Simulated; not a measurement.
## HgH2 (model cell, started as CdI2 type), mode at q = (0, 0, -0.5) of 646.5i cm⁻¹, pattern of space group no. 15: energy from the parent against largest atomic shift, fitted and tested on a withheld row

System: HgH2 (model cell, started as CdI2 type), mode at q = (0, 0, -0.5) of 646.5i cm⁻¹, pattern of space group no. 15, 2 Hg and 4 H in the cell. Cell as run: a = 3.268, b = 3.268, c = 10.812 Å, angles 90.0, 90.0, 120.0°, 6 atoms. From the study “HgH2 (model cell, started as CdI2 type): a soft mode frozen in”.

Method: DFT PBE, scalar-relativistic, plane waves, PAW. Settings shared by all rows: cutoff 420 eV. Each path keeps the symmetry of its pattern, so a lower phase may lie along a pattern not tried. An optical mode within 15 cm⁻¹ of zero is at the mercy of small errors in the force constants, and even its sign is uncertain. Spin-orbit coupling is left out, which can matter for the heavy elements here. A phonon run warned that its eigensolver left some bands unconverged in a pass. The starting cell was built on a prototype and not taken from a measurement, so the phase need not exist.

The table, with one value held back:

```
largest atomic shift (Å)  energy from the parent (meV/atom)
                       0                                0.0
                    0.04                               -0.8
                    0.08                               -2.4
                    0.14                                  ?
                    0.22                              -17.5
                    0.32                              -42.4
                    0.45                              -96.3
                     0.6                             -141.1
```

Q: What energy from the parent should the row at largest atomic shift = 0.14 Å hold? Fit a suitable law to the other rows.

**Law.** Measured from the parent, where it is zero, the energy is expanded in even powers of the amplitude, as for a mode whose two signs are alike. In symbols, E = c2 u² + c4 u⁴ + c6 u⁶, with energy from the parent in meV/atom.

**Fit.** Least squares on 6 rows gives c2 = -273.646, c4 = -1848.1 and c6 = 4220.45.

```
largest atomic shift (Å)  computed      fit  computed − fit
                    0.04      -0.8    -0.44           -0.36
                    0.08      -2.4    -1.83           -0.57
                    0.22     -17.5   -17.10           -0.40
                    0.32     -42.4   -42.87            0.47
                    0.45     -96.3   -96.15           -0.15
                     0.6    -141.1  -141.12            0.02
```

The quadratic term is negative, so the parent is unstable along this mode; the fit's minimum lies at u = 0.594 Å, 141 meV/atom down.

**Prediction.** At largest atomic shift = 0.14 Å the law predicts -6.04 meV/atom. The computed value is -6.1 meV/atom, within one unit of its last digit of the prediction. The row lies between fitted rows, so this is an interpolation. The miss is of the size of the rounding of the printed values.

Wall times in the study that this comes from, which may hold more runs than are used here (PBE, HgH2, cutoff 420 eV), all on 4 threads of Intel Xeon Platinum 8488C (Sapphire Rapids), shared host:

| run | atoms | k-mesh | q-mesh | runs | wall time |
| --- | --- | --- | --- | --- | --- |
| SCF | 3 | 6×6×4 | – | 1 | 1.3 s |
| cell relaxation | 3 | 6×6×4 | – | 1 | 1.6 s |
| cell relaxation | 3 | 12×12×8 | – | 3 | 3.7 to 8.4 s each |
| DFPT phonons | 3 | 12×12×8 | – | 1 | 15 s |
| DFPT phonons | 3 | 12×12×8 | 3×3×2 | 1 | 2.3 min |
| SCF | 9 | 10×6×10 | – | 8 | 8.4 to 17 s each |
| SCF | 6 | 12×12×4 | – | 8 | 1.4 to 4 s each |

[Logs are printed without paths, hosts, clocks, repeated set-up lines and the standing remarks that a program may print on its own settings, such as how far it seeks lower states.]

[Hosts, paths, dates, database ids (printed as entryN), source tags and the programs' standing remarks are cut or masked in the printed files.]
